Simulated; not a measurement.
# Quasiparticle gap of Te2W (2H monolayer)

Aim: the quasiparticle gap of Te2W (2H monolayer), starting from PBEsol.

Method: PBEsol, then G0W0 on it, plane waves, PAW.

Most raw output is cut from this account.

## Step 1: The starting structure

The cell holds 3 atoms: 1 W and 2 Te. Cell: a = 3.450 Å, b = 3.450 Å, c = 30.500 Å, α = 90.0°, β = 90.0°, γ = 120.0°. Vacuum lies along c.

As a file:

```cif
data_structure
_symmetry_space_group_name_H-M 'P 1'
_symmetry_Int_Tables_number 1
_cell_length_a 3.4502
_cell_length_b 3.4502
_cell_length_c 30.5000
_cell_angle_alpha 90.000
_cell_angle_beta 90.000
_cell_angle_gamma 120.000
_cell_volume 314.43
loop_
_atom_site_label
_atom_site_type_symbol
_atom_site_fract_x
_atom_site_fract_y
_atom_site_fract_z
_atom_site_occupancy
W1 W 0.33333 0.66667 0.50000 1
Te2 Te 0.66667 0.33333 0.55978 1
Te3 Te 0.66667 0.33333 0.44022 1
```

The structure was relaxed with PBEsol-D3(BJ). The runs that relaxed it are not among those shown. Spin-orbit coupling is left out unless a step names it. The default PAW set here is soft_2. Its files were made with PBE. The Coulomb interaction is cut off across the vacuum.

## Step 2: The PBEsol band structure

Levels along a band path and on the mesh show where this functional puts the band edges.

This step: DFT, PBEsol, plane waves, PAW.

input.yaml

```yaml
crystal:
  lattice:
    - [3.4502284554, 0.0, 0.0]
    - [-1.7251142277, 2.9879854912, 0.0]
    - [0.0, 0.0, 30.5]
  atoms:
    - { symbol: W, position: [0.3333333333, 0.6666666667, 0.5] }
    - { symbol: Te, position: [0.6666666667, 0.3333333333, 0.5597793862] }
    - { symbol: Te, position: [0.6666666667, 0.3333333333, 0.4402206138] }
  periodic: [true, true, false]
kpoints:
  mp_grid: { grid: [6, 6, 1] }
  band_path:
    path:
      - [0, 0, 0]
      - [0.5, 0, 0]
      - [0.3333333333333, 0.3333333333333, 0]
      - [0, 0, 0]
    npoints: 10
hamiltonian:
  xc: pbesol
scf:
  occupations: { method: fermi_dirac, width: 0.02 }
  n_extra_bands: 5
output:
  eigenvalues: true
  write_density: true
  write_potential: true
  elf: true
  volumetric_format: npy
```

Run with:

```bash
$ dft run input.yaml --threads 3 --pin off --max-ram 92160MiB --backend cuda --events-out ev --progress --plain --runs-dir out --devices 1 --max-vram 13GiB
```

The job ended after 6.1 s (1 × NVIDIA H100 80GB HBM3 (shared by 6 runs) with 3 threads of AMD EPYC 7R13 (Zen 3), shared host; peak memory 1 GiB).

Numbers from this step:

| Item | Value |
| --- | --- |
| filled bands | 23 |
| gap | 1.267 eV |
| valence top at | K |
| conduction bottom at | k = (0.200, 0.200, 0.000) |
| least direct gap | 1.356 eV |
| cell height | 30.50 Å |
| thickness between outer atoms | 3.647 Å |
| ionisation potential (top face) | 4.713 eV |
| electron affinity (top face) | 3.446 eV |

Over mesh and path the gap is 1.267 eV, from k = (0.333, 0.333, 0.000) to k = (0.200, 0.200, 0.000). The least direct gap found is 1.356 eV, at k = (0.333, 0.333, 0.000). On the 6×6×1 mesh alone the same run gives 1.317 eV, so that mesh misses an edge of PBEsol: 1.317 − 1.267 = +0.050 eV. The program's warnings for this run: xc potential rough in thin density.

The electronic bands at the labelled points (eV, zero at the top of the highest nominally filled band):

```
  point  band 20  band 21  band 22  band 23  band 24  band 25  band 26  band 27
      Γ    -1.72    -0.76    -0.75    -0.75     3.42     3.42     3.71     3.71
halfway    -1.73    -1.50    -1.03    -0.98     1.58     2.46     2.57     4.00
      M    -2.44    -1.97    -1.06    -0.29     2.03     2.18     3.14     3.52
halfway    -3.00    -2.49    -1.93    -0.30     1.85     2.56     2.63     3.65
      K    -3.42    -3.21    -2.00     0.00     1.36     1.96     3.10     4.19
halfway    -2.75    -1.73    -1.07    -0.57     1.32     2.15     2.29     3.89
      Γ    -1.72    -0.76    -0.75    -0.75     3.42     3.42     3.71     3.71
```

Valence density in the ca plane at fractional y = 0.333, with atoms of Te within 0.2 Å of it. It is the smooth field of the valence electrons, not physical close to the nuclei.

Ten steps, logarithmic in the rise over the least value, from '0' (0 e/Å³) to '9' (14 e/Å³), each cell a mean:
```
00000000000000001234433222233443210000000000
00000000000000002358863222236885310000000000
00000000000000012479974211248997421000000000
00000000000000012379974211247997321000000000
00000000000000001246643222234664210000000000
00000000000000001123332222223332100000000000
00000000000000000011222233222211000000000000
00000000000000000011112233221111000000000000
00000000000000000112222222222221100000000000
```
Columns run along c (16.0 Å, from fractional 0.21 to 0.73 of the cell), rows up along a (3.5 Å). Atoms in or near the plane, at fractional coordinates: Te at (0.56, 0.67), Te at (0.44, 0.67).

Electrostatic potential energy in the ca plane at fractional y = 0.333, with atoms of Te within 0.2 Å of it. With pseudopotentials it is smooth inside the atoms' cores, unlike the true potential.

Values in eV, 5 rows by 16 columns, each cell a mean:
```
  0   0   0   0   0  -1 -13 -14  -9  -7 -15 -14  -2   0   0   0
  0   0   0   0   0  -2  -8   8 -12  -8   2  -4  -3   0   0   0
  0   0   0   0   0  -1 -13 -12  -9  -7 -14 -14  -2   0   0   0
  0   0   0   0   0   0  -4  -7 -10 -11  -7  -5  -1   0   0   0
  0   0   0   0   0   0  -3  -6 -10 -11  -6  -4  -1   0   0   0
```
Columns run along c (16.0 Å, from fractional 0.21 to 0.73 of the cell; values clipped at the 3rd and 97th percentile), rows up along a (3.5 Å). Atoms in or near the plane, at fractional coordinates: Te at (0.56, 0.67), Te at (0.44, 0.67).

## Step 3: G0W0 on the 9×9×1 mesh

G0W0 replaces the xc potential by a self-energy built once from the orbitals of the start. Levels are corrected in the window of bands that the input names, at points of the mesh.

This step: G0W0 on PBEsol, plane waves, PAW.

input.yaml, the sections that differ from step 2:

```yaml
kpoints:
  mp_grid: { grid: [9, 9, 1] }
scf:
  occupations: { method: fixed }
  convergence: { dr2_threshold: 1.0e-10 }
gw:
  n_empty_bands: 418
  ecut_chi: 70.0
  qp_bands: [v2, c2]
  qp_kpoints: band_edges
  screening: { model: contour_deformation }
# crystal, hamiltonian: as in step 2
# output: removed
```

Wall time 76 s (1 × NVIDIA H100 80GB HBM3 (shared by 6 runs) with 3 threads); peak memory 2.2 GiB; 2.2 min of CPU time.

This step gave:

| Item | Value |
| --- | --- |
| bands summed | 441 |
| plane waves in the screening matrix | 443 |
| q-points in the mesh | 81 |
| G0W0 gap over the corrected points | 1.901 eV |
| k of the valence top | 0.3333, 0.3333, 0 |
| k of the conduction bottom | 0.1111, 0.2222, 0 |
| starting gap on the mesh | 1.357 eV |
| Z at the valence top | 0.7221 |
| Z at the conduction bottom | 0.7322 |
| least direct G0W0 gap over the corrected points | 1.984 eV |

Over 11 of 12 irreducible mesh points the G0W0 gap is 1.901 eV, from k = (0.333, 0.333, 0.000) to k = (0.111, 0.222, 0.000). The PBEsol gap of this run on the mesh is 1.357 eV. Other states bound it: the two that bound the G0W0 gap lie 1.374 eV apart in PBEsol, so state for state the correction is 1.901 − 1.374 = +0.527 eV, while gap against gap it is 1.901 − 1.357 = +0.544 eV. The start of this run differs from the step before in mesh (6×6×1 and 9×9×1). The program's warnings for this run: eigensolver not converged.

Labels follow the order of the start: v1 is the top filled band, c1 the lowest empty one; levels that stay degenerate share a row, the window can cut a multiplet, doubted levels are not marked in this list, bands outside the window were not corrected, and the list may be a part of the corrected levels. The levels before and after the correction (eV, zero at the valence-band top of each column):

```
           conduction bottom  valence top
Kohn-Sham               1.36         0.00
     G0W0               1.90         0.00
```

```
                        level  occupation  energy (eV)
Kohn-Sham  (0.111 0.222 0) v2           2       -1.205
Kohn-Sham  (0.111 0.222 0) v1           2       -0.595
Kohn-Sham  (0.111 0.222 0) c1           0        1.374
Kohn-Sham  (0.111 0.222 0) c2           0        2.164
Kohn-Sham  (0.333 0.333 0) v2           2       -1.997
Kohn-Sham  (0.333 0.333 0) v1           2        0.000
Kohn-Sham  (0.333 0.333 0) c1           0        1.357
Kohn-Sham  (0.333 0.333 0) c2           0        1.966
     G0W0  (0.111 0.222 0) v2           2       -1.486
     G0W0  (0.111 0.222 0) v1           2       -0.624
     G0W0  (0.111 0.222 0) c1           0        1.901
     G0W0  (0.111 0.222 0) c2           0        2.747
     G0W0  (0.333 0.333 0) v2           2       -2.229
     G0W0  (0.333 0.333 0) v1           2        0.000
     G0W0  (0.333 0.333 0) c1           0        1.984
     G0W0  (0.333 0.333 0) c2           0        2.553
```

The parts of the quasiparticle energy for the two states that bound the G0W0 gap, in eV on the run's own scale (QP = start + Σx + Σc − Vxc, with Σc at the quasiparticle energy):

```
             edge                      k  band   start       Σx      Σc      Vxc      Z      QP
      valence top  (0.333, 0.333, 0.000)    23  −4.715  −17.415   0.215  −17.166  0.722  −4.748
conduction bottom  (0.111, 0.222, 0.000)    24  −3.341  −12.570  −3.343  −16.406  0.732  −2.848
```

## Step 4: Spin-orbit coupling

This run has two-component orbitals with spin-orbit coupling.

This step: DFT, PBEsol with spin-orbit coupling, plane waves, PAW.

input.yaml, the sections that differ from step 3:

```yaml
kpoints:
  mp_grid: { grid: [6, 6, 1] }
  band_path:
    path:
      - [0.0, 0.0, 0.0]
      - [0.5, 0.0, 0.0]
      - [0.3333333333, 0.3333333333, 0.0]
      - [0.2, 0.2, 0.0]
    npoints: 1
scf:
  occupations: { method: fermi_dirac, width: 0.02 }
  n_extra_bands: 10
magnetization:
  noncollinear: true
  spin_orbit: true
output:
  eigenvalues: true
# crystal, hamiltonian: as in step 3
# gw: removed
```

It took 7 s on 1 × NVIDIA H100 80GB HBM3 (shared by 6 runs) with 3 threads; peak memory 1 GiB; 7.8 s of CPU time.

This step gave:

```yaml
gap: 0.9154 eV
valence_top_at: K
conduction_bottom_at: k = (0.200, 0.200, 0.000)
least_direct_gap: 1.023 eV
cell_height: 30.50 Å
thickness_between_outer_atoms: 3.647 Å
ionisation_potential_top_face: 4.449 eV
electron_affinity_top_face: 3.533 eV
```

Over mesh and listed points the gap is 0.915 eV, from k = (0.333, 0.333, 0.000) to k = (0.200, 0.200, 0.000). The least direct gap found is 1.023 eV, at k = (0.333, 0.333, 0.000). On the 6×6×1 mesh alone the same run gives 1.023 eV, so that mesh misses an edge of PBEsol+SOC: 1.023 − 0.915 = +0.108 eV. PBEsol+SOC against PBEsol: 0.915 − 1.267 = −0.352 eV, with the same mesh, set of files (read in its fully relativistic form for the spin-orbit run) and cutoff, and both edges at the same k points. The spin-orbit run sees mesh and listed points alone, so its gap is an upper bound: the coupling can move an edge off these points, the more so as this crystal has no centre of inversion, and the change over the zone, its sign included where it is small, is not known.

## Step 5: The runs together

Each gap is the least one over the points named; times are wall times on shared hosts, not benchmarks. A G0W0 time includes the run's own self-consistent start. Runs with listed points see these and the mesh alone, so an edge that moves elsewhere is missed. Rows marked * are further runs, not shown as steps, whose inputs differ from the G0W0 step on the same start in the columns given; solver thresholds can differ too.

```
       level   mesh       files, cutoff  bands summed, screening                            points  gap (eV)            valence top      conduction bottom  least direct gap (eV)   time
      PBEsol  6×6×1  soft_2 PAW, 420 eV                        -                     mesh and path     1.267  (0.333, 0.333, 0.000)  (0.200, 0.200, 0.000)                  1.356  6.1 s
  PBEsol+SOC  6×6×1  soft_2 PAW, 420 eV                        -            mesh and listed points     0.915  (0.333, 0.333, 0.000)  (0.200, 0.200, 0.000)                  1.023    7 s
G0W0@PBEsol*  9×9×1  soft_2 PAW, 420 eV               190, 38 eV  11 of 12 irreducible mesh points     1.878  (0.333, 0.333, 0.000)  (0.111, 0.222, 0.000)                  2.001   35 s
 G0W0@PBEsol  9×9×1  soft_2 PAW, 420 eV               441, 70 eV  11 of 12 irreducible mesh points     1.901  (0.333, 0.333, 0.000)  (0.111, 0.222, 0.000)                  1.984   76 s
```

## Step 6: Results

| Item | Value |
| --- | --- |
| PBEsol gap over mesh and path | 1.267 eV, from k = (0.333, 0.333, 0.000) to k = (0.200, 0.200, 0.000) |
| G0W0@PBEsol gap over 11 of 12 irreducible mesh points | 1.901 eV, from k = (0.333, 0.333, 0.000) to k = (0.111, 0.222, 0.000) |
| PBEsol+SOC gap over mesh and listed points | 0.915 eV |
| GW settings | 9×9×1 mesh, 418 empty bands, screening to 70 eV |
| known limits | finite bands, screening cutoff and k mesh; no spin-orbit coupling in G0W0; screening cutoff under 40 eV in some runs |

**Reading.** Over 11 of 12 irreducible mesh points the G0W0 gap is 1.901 eV, from k = (0.333, 0.333, 0.000) to k = (0.111, 0.222, 0.000). The PBEsol gap of this run on the mesh is 1.357 eV. Other states bound it: the two that bound the G0W0 gap lie 1.374 eV apart in PBEsol, so state for state the correction is 1.901 − 1.374 = +0.527 eV, while gap against gap it is 1.901 − 1.357 = +0.544 eV. The valence state moves by −4.748 − (−4.715) = −0.033 eV and the conduction state by −2.848 − (−3.341) = +0.493 eV, on the run's own scale; with 190 bands the edge states move by +0.276 and +0.780 eV, so the split between the edges depends on the bands and cutoff. Over mesh and path, PBEsol puts the conduction bottom at k = (0.200, 0.200, 0.000), where no G0W0 correction was computed. The G0W0 gap over the whole zone is therefore not known from this run; at its settings it can only be equal to or under the 1.901 eV found, and no correction is carried over from another point. For the start itself the gap is 1.267 eV over mesh and path and 1.357 eV on the mesh of the G0W0 run, in runs that differ in mesh (6×6×1 and 9×9×1). From 190 bands and 38 eV to 441 bands and 70 eV the gap moves by 1.901 − 1.878 = +0.023 eV; bands and screening cutoff rise together, so their parts are not told apart. Two runs can't test a law of convergence, so the limit is not known. PBEsol+SOC against PBEsol: 0.915 − 1.267 = −0.352 eV, with the same mesh, set of files (read in its fully relativistic form for the spin-orbit run) and cutoff, and both edges at the same k points. The spin-orbit run sees mesh and listed points alone, so its gap is an upper bound: the coupling can move an edge off these points, the more so as this crystal has no centre of inversion, and the change over the zone, its sign included where it is small, is not known. What spin-orbit coupling does to the G0W0 levels was not computed, so no sum with the G0W0 gap is formed. For the G0W0 step: the program's warnings for this run: eigensolver not converged. The G0W0 runs are scalar-relativistic. No pair of G0W0 runs that differ in the mesh alone is shown (9×9×1 is a supercell whose nearest images lie 31 Å apart), so the error from the mesh is not known here. G0W0 is shown with one set of atomic data (soft_2 PAW), so the error from the files is not known here. A screening cutoff under 40 eV is crude: G0W0@PBEsol with 190 bands at 38 eV.

[Paths, hosts, dates, memory and timing lines, banners, echoed tables and standing remarks are left out of the program output.]

[Logs are printed without paths, hosts, clocks, repeated set-up lines and the standing remarks that a program may print on its own settings, such as how far it seeks lower states.]

[Runs of the session that timed out or met a known fault of the program may be left out.]

[Cells called generated may have been cut or substituted from an entry of the Crystallography Open Database or the Materials Project.]

[Hosts, paths, dates, database ids (printed as entryN), source tags and the programs' standing remarks are cut or masked in the printed files.]
